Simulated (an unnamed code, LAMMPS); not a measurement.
# Charge trapping in glassy 75Sc2O3-25SiO2 (mol %) (72 atoms), part 3 of 4

Aim: add and remove one electron in glassy 75Sc2O3-25SiO2 (mol %) (72 atoms), with atoms held and relaxed, and read trapping energy and localisation.

unnamed code; Kohn-Sham DFT, PBE, PAW (set soft_1), plane waves.

The cell: 24 Sc, 4 Si and 44 O. The quench rate of 5 K/ps is orders of magnitude faster than experiment. The network of bonds at the start is that of the classical potential that made the cell. Only the Γ point is sampled, in a cell whose shortest periodic width is 10 Å.

So far. Step 6 (An extra electron, atoms relaxed): The relaxation converged after 7 steps, 0.106 eV below its start, with a largest force component of 0.040 eV/Å. Step 6 (An extra electron, atoms relaxed): An extra electron, atoms relaxed: the energy stands 10.4 eV above that of the reference, with a moment of 1.00 μB.

### Step 7. An extra electron, levels at the relaxed geometry

A single point at the new geometry gives levels and spin density.

Contents of input.yaml:

```yaml
crystal:
  lattice:
    - [9.73579, 0.0, 0.0]
    - [0.0, 9.73579, 0.0]
    - [0.0, 0.0, 9.73579]
  atoms:
    - { symbol: Sc, position: [0.30076, 0.62576, 0.13013] }
    - { symbol: Sc, position: [0.84045, 0.94979, 0.98399] }
    - { symbol: Sc, position: [0.83946, 0.67469, 0.42909] }
    - { symbol: Sc, position: [0.0419, 0.1977, 0.04292] }
    - { symbol: Sc, position: [0.65479, 0.36647, 0.38793] }
    - { symbol: Sc, position: [0.31706, 0.99235, 0.14633] }
    [... 60 atom lines left out ...]
    - { symbol: O, position: [0.98427, 0.20351, 0.45015] }
    - { symbol: O, position: [0.00484, 0.97318, 0.59316] }
    - { symbol: O, position: [0.42038, 0.79832, 0.19982] }
    - { symbol: O, position: [0.09028, 0.72, 0.16679] }
    - { symbol: O, position: [0.48622, 0.62202, 0.00132] }
    - { symbol: O, position: [0.4486, 0.1056, 0.26638] }
total_charge: -1
kpoints:
  mp_grid: { grid: [1, 1, 1] }
hamiltonian:
  xc: pbe
  pseudopotentials: { kind: paw, paw: { folder: soft_1 } }
scf:
  occupations: { method: fermi_dirac, width: 0.01 }
  lower_state_search: "off"
output:
  forces: true
  stress: true
  populations: true
  dos:
    method: { smearing: { sigma: 0.15 } }
    de: 0.1
    projected: { site_lists: { O: [O], Sc: [Sc], Si: [Si] } }
  eigenvalues: true
  write_density: true
  write_potential: true
  volumetric_format: npy
magnetization:
  spin_polarized: true
  initial_magnetization: 1
```

Launch:

```console
dft run input.yaml --threads 4 --pin off --max-ram 8192MiB --backend cpu --events-out ev --progress --plain --runs-dir out
```

Numbers of over 12 decimals in the logs are rounded to 6 here.

The program printed:

```text
[...]
Crystal: 72 atoms, lattice volume = 922.813 Å³
Basis set: ecut = 420 eV, 17941 PW (Γ), exchange–correlation on 144×144×144 points (8 copies of the dense FFT grid, shifted against one another)
Bands: 345, of which v1, the nominal top of the filled ones, is band 273 counted from 1 (272 counted from 0)
Symmetry: 1 space group operations
[...]
k-points: 1
[...]
Starting moments: Σ|m| = 1 μB on 72 of 72 sites
[...]
SCF iter   1: F=—  HF=-78904.834244 eV  |F-HF|=—  |Δ(HF+E_count)|=         —  Δρ=3.05e-2 (↑3.05e-2 ↓2.97e-2)  dr2=7.68e1  dr2_m=9.09e-2  M=1.000 μB ∫|m|=1.049 μB  β_m=1.00  ethr=3.10e-3  ⟨swp⟩=4.0  Hψ=2452  notcnv=0  defer=78
[...]
SCF iter  17: F=-78887.624350 eV  HF=-78887.624350 eV  |F-HF|=5.14e-9  |Δ(HF+E_count)|=   7.28e-9  Δρ=5.40e-7 (↑5.40e-7 ↓5.30e-7)  dr2=1.26e-8  dr2_m=4.55e-10  M=1.000 μB ∫|m|=1.125 μB  ethr=1.83e-11  ⟨swp⟩=6.5  Hψ=3523  notcnv=0
SCF 1 converged in 17 iterations: F = -78887.624350 eV  dr2 = 1.26e-8
[...]
SCF converged after 17 iterations
Magnetization: 0.9998 μB (272.9999 up, 272.0001 down)
Absolute magnetization: 1.1230 μB (∫|ρ↑−ρ↓|, with the PAW one-centre terms)
[...]
Per-site moments (μB) at R_I (Å): [(0.00941307, 0.814475), (0.020702, 0.812859), (0.00456495, 0.804263), (0.042667, 0.819432), (0.020903, 0.831105), [...]
Free energy (F): -78887.624350 eV
[...]
Internal energy: -78887.624330 eV  (E = F + TS)
E sigma→0 (E₀):  -78887.624340 eV
Entropy (-TS):   -0.000020 eV (-0.000 meV/atom)
Fermi energy:    10.429806 eV
[...]
--- Forces (eV/Å), atoms counted from 1 ---
  atom   1  Sc     0.01092959    -0.00428770    -0.02581455
  atom   2  Sc    -0.00403268    -0.01193930    -0.00563291
  atom   3  Sc    -0.00800538     0.00055507    -0.00432650
  atom   4  Sc    -0.00296307     0.01495800    -0.00100729
  atom   5  Sc    -0.00593865     0.00053830    -0.00713723
  atom   6  Sc    -0.00576516     0.00095362    -0.01520773
  atom   7  Sc     0.00457677    -0.00701586     0.00071486
  atom   8  Sc     0.00548361    -0.00978376    -0.00822929
  atom   9  Sc    -0.02200996     0.00111120     0.00662665
  atom  10  Sc     0.01377644    -0.00511680    -0.01330974
  atom  11  Sc     0.00353013    -0.00365508     0.01667670
  atom  12  Sc     0.00026382     0.00044916     0.00057112
  atom  13  Sc     0.00730223     0.00056622     0.00317334
  atom  14  Sc    -0.00338036     0.01165745    -0.00005298
[...]
atom  71  O     -0.00280589     0.00127574    -0.00123958
  atom  72  O      0.00064056     0.00652604     0.00994037
  max |Σ_I F_I| component: 4.04e-5 eV/Å
--- Stress (GPa, compression-positive) ---
       -2.702007       1.123798       1.578401
        1.123798      -2.280866      -2.103802
        1.578401      -2.103802      -1.080245
  P = ⅓ Tr σ = -2.0210 GPa (-20.210 kbar)
--- Band table (eV) ---
[...]
--- Löwdin populations: 72 sites ---
  site symbol       q [e]    m [muB]
     0     Sc      9.8334     0.0188
     1     Sc      9.9325     0.0529
     2     Sc      9.7792     0.0119
[...]
71      O      6.7215     0.0005
  spilling = 0.004674 (of n_electrons = 545.000000)
```

It took 38 s on 4 threads of Arm Neoverse V2, shared host; peak memory 2 GiB.

An extra electron, levels at the relaxed geometry: the energy stands 10.4 eV above that of the reference, with a moment of 1.00 μB.

Local excerpt of 12 atoms (numbers count through the whole input) about Sc19, which holds the most spin; x, y, z are measured from there.

```csv
atom,x,y,z,distance (Å),Löwdin charge (e),moment (μB)
Sc19,0.00,0.00,0.00,0.00,1.02,0.10
O34,-0.06,2.07,0.33,2.10,-0.75,0.00
O47,1.96,0.11,-0.76,2.10,-0.71,0.00
O33,-1.74,-0.40,1.13,2.11,-0.73,0.00
O32,1.19,-0.99,1.44,2.11,-0.75,0.00
O40,-1.20,0.00,-1.78,2.14,-0.71,0.00
O41,0.03,-2.29,-0.54,2.35,-0.74,0.00
Sc4,2.24,-1.94,-0.16,2.96,1.12,0.04
Sc7,1.80,2.27,-0.71,2.98,1.08,0.05
Sc12,-3.02,0.02,-0.58,3.08,1.09,0.04
Sc8,-1.76,-2.59,0.91,3.27,1.12,0.04
Sc21,-1.15,-2.12,-2.32,3.35,1.11,0.02
```

The distance from Sc19 to O34 changes most, from 2.05 Å in the neutral cell to 2.10 Å.

The levels nearest the highest filled one (over half full), pooled over k-points and spins:

```csv
level less the highest filled one (eV),occupation
-3.61,1
-3.54,1
-3.54,1
0,1
0.185,0
0.298,0
0.317,0
0.346,0
```

Spin density in the bc plane at fractional x = 0.676, with atoms of Sc and Si and O within 0.2 Å of it.

Ten even steps from '_' (-1.00 × 1e-2 e/Å³) to '@' (2.40 × 1e-2 e/Å³), each cell a mean:
```
----------::------::--====------::::--------------::::
----------::------::..::----::::::----------------::::
::--==**++--==----::____..::::----------------------::
::----**##**++--::::__..::::--------------------------
::::::--==**++----::::::::----------------------::::::
::--------==++==----------::------------------::::::::
::------::----------------::::--------------::::::::::
::::--::::::--------------::::::::::::::::::::::::::::
::::::::::::::::::::::::----::::::::::::::::::::::::::
::::::::::::::::--::::::::--::::::::::::::::::::::::::
::::::::::::--------::::::::::::::::::::::::::::::--::
::::::::::::--------::::::::::::::::::::::::::::::--::
::::::::::::--==++==--==----::::::::::::::::::::::::::
::::::::::::--==##%%##%%==--::::::::::::::::::::::::::
::::::::--::::--==####++------::::::::::::::::::::::--
----------::::--==++====--------::::--::::::::::------
--------::::----==----====--------::::::::::::::------
--------::----------::------------------::::::::::----
--------::::--------::::------------------::::::::----
------==**==--::----::::::::::::::--==++--------::::--
::==%%%%%%%%==--::::::----------::::--++--==----::::::
--++@@%%--++==----::--++**++==------------------::..::
--==++==------------==####**==--------::----::::::::::
--------------------==****++==----::::----------::::::
```
Columns run along b (9.7 Å), rows up along c (9.7 Å). Atoms in or near the plane, at fractional coordinates: Sc at (0.18, 0.82), Si at (0.86, 0.68), O at (0.40, 0.88), O at (0.16, 0.38), O at (0.92, 0.11), O at (0.96, 0.54).

### Step 8. Neutral at the geometry of the electron

The neutral cell at the new geometry gives the energy of that geometry without the charge.

input.yaml, the sections that differ from step 7:

```yaml
crystal:
  lattice:
    - [9.73579, 0.0, 0.0]
    - [0.0, 9.73579, 0.0]
    - [0.0, 0.0, 9.73579]
  atoms:
    [... the 72 atom lines of step 7 ...]
scf:
  occupations: { method: fixed }
output:
  forces: true
  stress: true
  populations: true
  dos:
    method: { smearing: { sigma: 0.15 } }
    de: 0.1
    projected: { site_lists: { O: [O], Sc: [Sc], Si: [Si] } }
  eigenvalues: true
# kpoints, hamiltonian: as in step 7
# total_charge: removed
# magnetization: removed
```

The program printed:

```text
[...]
Crystal: 72 atoms, lattice volume = 922.813 Å³
Basis set: ecut = 420 eV, 17941 PW (Γ), exchange–correlation on 144×144×144 points (8 copies of the dense FFT grid, shifted against one another)
Bands: 344, of which v1, the nominal top of the filled ones, is band 272 counted from 1 (271 counted from 0)
Symmetry: 1 space group operations
[...]
k-points: 1
[...]
SCF iter   1: F=—  HF=-78915.244921 eV  |F-HF|=—  |Δ(HF+E_count)|=         —  Δρ=6.10e-2  dr2=7.54e1  ethr=3.10e-3  ⟨swp⟩=3.0  Hψ=1107  notcnv=0  defer=65
[...]
SCF iter  13: F=—  HF=-78897.897301 eV  |F-HF|=—  |Δ(HF+E_count)|=   1.13e-6  Δρ=7.78e-6  dr2=5.97e-7  ethr=3.10e-10  ⟨swp⟩=2.0  Hψ=504  notcnv=0  defer=69
SCF iter  14: F=-78897.897301 eV  HF=-78897.897301 eV  |F-HF|=3.64e-8  |Δ(HF+E_count)|=   1.05e-7  Δρ=2.44e-6  dr2=8.13e-8  ethr=1.84e-11  ⟨swp⟩=17.0  Hψ=2221  notcnv=0
SCF 1 converged in 14 iterations: F = -78897.897301 eV  dr2 = 8.13e-8
[...]
SCF converged after 14 iterations
Free energy (F): -78897.897301 eV
[...]
Internal energy: -78897.897301 eV  (E = F + TS)
E sigma→0 (E₀):  -78897.897301 eV
Fermi energy:    6.866875 eV
[...]
Σ components = -78897.897301   (vs F -78897.897301, Δ=0.00e0)
--- Forces (eV/Å), atoms counted from 1 ---
  atom   1  Sc     0.01973366     0.12212378     0.17247925
  atom   2  Sc    -0.02693611    -0.15959986     0.03530981
  atom   3  Sc     0.02703367     0.10065261     0.10240347
  atom   4  Sc     0.55690208    -0.28629078     0.29733781
[...]
atom  72  O      0.20251945     0.04713066    -0.15865604
  max |Σ_I F_I| component: 9.38e-5 eV/Å
--- Stress (GPa, compression-positive) ---
       -2.405914       1.213216       1.580224
        1.213216      -1.652235      -2.128585
        1.580224      -2.128585      -0.587484
  P = ⅓ Tr σ = -1.5485 GPa (-15.485 kbar)
--- Band table (eV) ---
[...]
--- Löwdin populations: 72 sites ---
  site symbol       q [e]
     0     Sc      9.8118
     1     Sc      9.8962
     2     Sc      9.7628
[...]
71      O      6.7149
  spilling = 0.004632 (of n_electrons = 544.000000)
```

Elapsed: 16 s, on 4 threads; peak memory 1.2 GiB; 60 s of CPU time.

Neutral at the geometry of the electron: the energy stands 0.145 eV above that of the reference.

### Step 9. An extra hole, atoms held

The electron count changes by one with the atoms held: a vertical process, on a uniform background, with spin and a narrow Fermi–Dirac smearing. Its energy against the neutral cell hangs on the program's zero of potential.

Edit input.yaml of step 8 so:

```diff
@@ -6,3 +6,4 @@
   atoms:
-    [... the 72 atom lines of step 7 ...]
+    [... the 72 atom lines of step 4 ...]
+total_charge: 1
 kpoints:
@@ -13,3 +14,4 @@
 scf:
-  occupations: { method: fixed }
+  occupations: { method: fermi_dirac, width: 0.01 }
+  lower_state_search: "off"
 output:
@@ -23 +25,7 @@
   eigenvalues: true
+  write_density: true
+  write_potential: true
+  volumetric_format: npy
+magnetization:
+  spin_polarized: true
+  initial_magnetization: 1
```

The program printed:

```text
[...]
Crystal: 72 atoms, lattice volume = 922.813 Å³
Basis set: ecut = 420 eV, 17941 PW (Γ), exchange–correlation on 144×144×144 points (8 copies of the dense FFT grid, shifted against one another)
Bands: 344, of which v1, the nominal top of the filled ones, is band 272 counted from 1 (271 counted from 0)
Symmetry: 1 space group operations
[...]
k-points: 1
[...]
Starting moments: Σ|m| = 1 μB on 72 of 72 sites
[...]
SCF iter   1: F=—  HF=-78925.375987 eV  |F-HF|=—  |Δ(HF+E_count)|=         —  Δρ=3.51e-2 (↑3.15e-2 ↓3.51e-2)  dr2=9.01e1  dr2_m=3.66e-1  M=1.000 μB ∫|m|=1.063 μB  β_m=1.00  ethr=3.10e-3  ⟨swp⟩=4.0  Hψ=2448  notcnv=0  defer=76
[...]
SCF iter   2: F=—  HF=-78914.298923 eV  |F-HF|=—  |Δ(HF+E_count)|=         —  Δρ=2.70e-2 (↑2.24e-2 ↓2.70e-2)  dr2=4.69e1  dr2_m=4.99e-1  M=0.856 μB ∫|m|=1.012 μB  β_m=0.30  ethr=3.10e-3  ⟨swp⟩=2.0  Hψ=1074  notcnv=0  defer=126
[...]
SCF iter  14: F=—  HF=-78904.726496 eV  |F-HF|=—  |Δ(HF+E_count)|=   1.58e-3  Δρ=3.43e-3 (↑6.65e-4 ↓3.43e-3)  dr2=2.00e-1  dr2_m=2.42e-2  M=1.000 μB ∫|m|=1.139 μB  β_m=0.30  ethr=6.61e-5  ⟨swp⟩=2.0  Hψ=796  notcnv=0  defer=126
[...]
SCF iter  16: F=—  HF=-78904.722882 eV  |F-HF|=—  |Δ(HF+E_count)|=   5.60e-2  Δρ=2.50e-3 (↑5.69e-4 ↓2.50e-3)  dr2=9.99e-2  dr2_m=1.38e-2  M=1.000 μB ∫|m|=1.134 μB  β_m=0.10  ethr=3.68e-5  ⟨swp⟩=4.0  Hψ=853  notcnv=0  defer=126
[...]
SCF iter  36: F=-78904.726087 eV  HF=-78904.726087 eV  |F-HF|=6.13e-9  |Δ(HF+E_count)|=  5.24e-10  Δρ=7.43e-7 (↑8.77e-8 ↓7.43e-7)  dr2=7.95e-9  dr2_m=1.14e-9  M=1.000 μB ∫|m|=1.154 μB  β_m=0.34  ethr=1.24e-12  ⟨swp⟩=4.5  Hψ=2882  notcnv=0
SCF iter  37: F=-78904.726087 eV  HF=-78904.726087 eV  |F-HF|=4.51e-10  |Δ(HF+E_count)|=  1.02e-10  Δρ=2.40e-7 (↑6.48e-8 ↓2.40e-7)  dr2=8.32e-10  dr2_m=1.16e-10  M=1.000 μB ∫|m|=1.154 μB  ethr=1.24e-12  ⟨swp⟩=5.0  Hψ=2574  notcnv=0
SCF 1 converged in 37 iterations: F = -78904.726087 eV  dr2 = 8.32e-10
[...]
SCF converged after 37 iterations
Magnetization: 1.0000 μB (272.0000 up, 271.0000 down)
Absolute magnetization: 1.1565 μB (∫|ρ↑−ρ↓|, with the PAW one-centre terms)
[...]
Per-site moments (μB) at R_I (Å): [(-0.000216423, 0.817033), (-0.000727738, 0.813279), (-0.000404444, 0.802606), (-0.00128115, 0.810748), (-2.9516346481443617e-5, [...]
Free energy (F): -78904.726087 eV
[...]
Internal energy: -78904.710848 eV  (E = F + TS)
E sigma→0 (E₀):  -78904.718467 eV
Entropy (-TS):   -0.015240 eV (-0.212 meV/atom)
Fermi energy:    6.591487 eV
[...]
Σ components = -78904.726087   (vs F -78904.726087, Δ=0.00e0)
--- Forces (eV/Å), atoms counted from 1 ---
  atom   1  Sc     0.06220015    -0.02817319     0.17663510
  atom   2  Sc    -0.12811870     0.00130546     0.11012490
  atom   3  Sc    -0.18746862     0.03038295    -0.16326476
  atom   4  Sc     0.02266222    -0.30880335     0.07916291
[...]
atom  72  O     -0.05323929    -0.02729339    -0.12156119
  max |Σ_I F_I| component: 1.50e-5 eV/Å
--- Stress (GPa, compression-positive) ---
       -1.026581       1.192108       1.654009
        1.192107      -0.501851      -1.994562
        1.654009      -1.994562       0.747204
  P = ⅓ Tr σ = -0.2604 GPa (-2.604 kbar)
--- Band table (eV) ---
[...]
--- Löwdin populations: 72 sites ---
  site symbol       q [e]    m [muB]
     0     Sc      9.7991    -0.0009
     1     Sc      9.8902    -0.0021
     2     Sc      9.7472    -0.0011
[...]
71      O      6.7015     0.0113
  spilling = 0.004547 (of n_electrons = 543.000000)
```

Wall time 59 s (4 threads); peak memory 2 GiB; 3.8 min of CPU time.

An extra hole, atoms held: the energy stands 6.68 eV below that of the reference, with a moment of 1.00 μB.

The levels nearest the highest filled one (over half full), pooled over k-points and spins:

```csv
level less the highest filled one (eV),occupation
-0.127,1
-0.118,1
-0.009,0.892
0,0.769
0.0187,0.339
3.89,0
3.89,0
4.15,0
```

Spin density in the bc plane at fractional x = 0.004, with atoms of Sc and Si and O within 0.2 Å of it.

Values in units of 1e-2 e/Å³, 13 rows by 16 columns, each cell a mean:
```
 0.0  0.0  0.0  0.0  0.0  0.4 10.0  4.5  0.0 -0.1 -0.1  0.0  0.2  1.2  0.3  0.0
 0.0  0.0  0.0  0.0  0.0  0.2  1.0  0.4  0.3  0.2  0.0  0.0  0.1  1.5  0.3  0.0
 0.0  0.0  0.0  0.0  0.0  0.0 -0.1  0.4  6.6  4.7  1.0  0.0  0.0  0.0  0.0  0.0
 0.0  0.0  0.0  0.0  0.0  0.0  0.0  0.1  2.2  2.6  1.0  0.0  0.0  0.1  0.0  0.0
 0.1  0.0 -0.1  0.0  0.0  0.1  0.2  0.0  0.0  0.0  0.0  0.0  0.0  0.0  0.2  0.8
 0.7  0.1  0.0  0.1  0.0  0.0  0.1  0.0  0.0  0.2  0.7  0.1  0.0  0.0  0.1  0.8
 0.1  0.0  0.2  1.7  0.3  0.0  0.0  0.0  0.0  0.3  1.5  0.8  0.1  0.0  0.0  0.0
 0.0  0.0  0.4  1.3  0.1  0.0  0.0  0.0  0.0  0.0  0.0  0.1  0.0  0.0  0.0  0.0
 0.0  0.0  0.1  0.1  0.0  0.0  0.0  0.0  0.0  0.0  0.0  0.0  0.0  0.0  0.0  0.0
 0.0  0.0  0.0  0.0  0.0  0.2  0.1  0.0  0.0  0.0  0.0  0.0  0.0  0.0  0.0  0.0
 0.6  0.1  0.0  0.0  0.3  0.8  0.1  0.0  0.0  0.0  0.0  0.0  0.0  0.0  0.0  0.3
 1.0  0.0  0.0  0.0  0.0  0.1  0.4  0.2  0.0  0.0  0.0  0.0  0.0  0.0  0.2  1.7
 0.1  0.0  0.0 -0.1  0.0  1.1  8.7  1.9  0.0  0.0 -0.1  0.0  0.0  0.0  0.0  0.3
```
Columns run along b (9.7 Å), rows up along c (9.7 Å). Atoms in or near the plane, at fractional coordinates: Sc at (0.63, 0.99), Sc at (0.77, 0.70), Si at (0.34, 0.36), O at (0.67, 0.50), O at (0.41, 0.98), O at (0.98, 0.11), O at (0.20, 0.45), O at (0.97, 0.59).

(Continued in part 4 of 4.)

[Logs are printed without paths, hosts, clocks, repeated set-up lines and the standing remarks that a program may print on its own settings, such as how far it seeks lower states.]

[Hosts, paths, dates, database ids (printed as entryN), source tags and the programs' standing remarks are cut or masked in the printed files.]
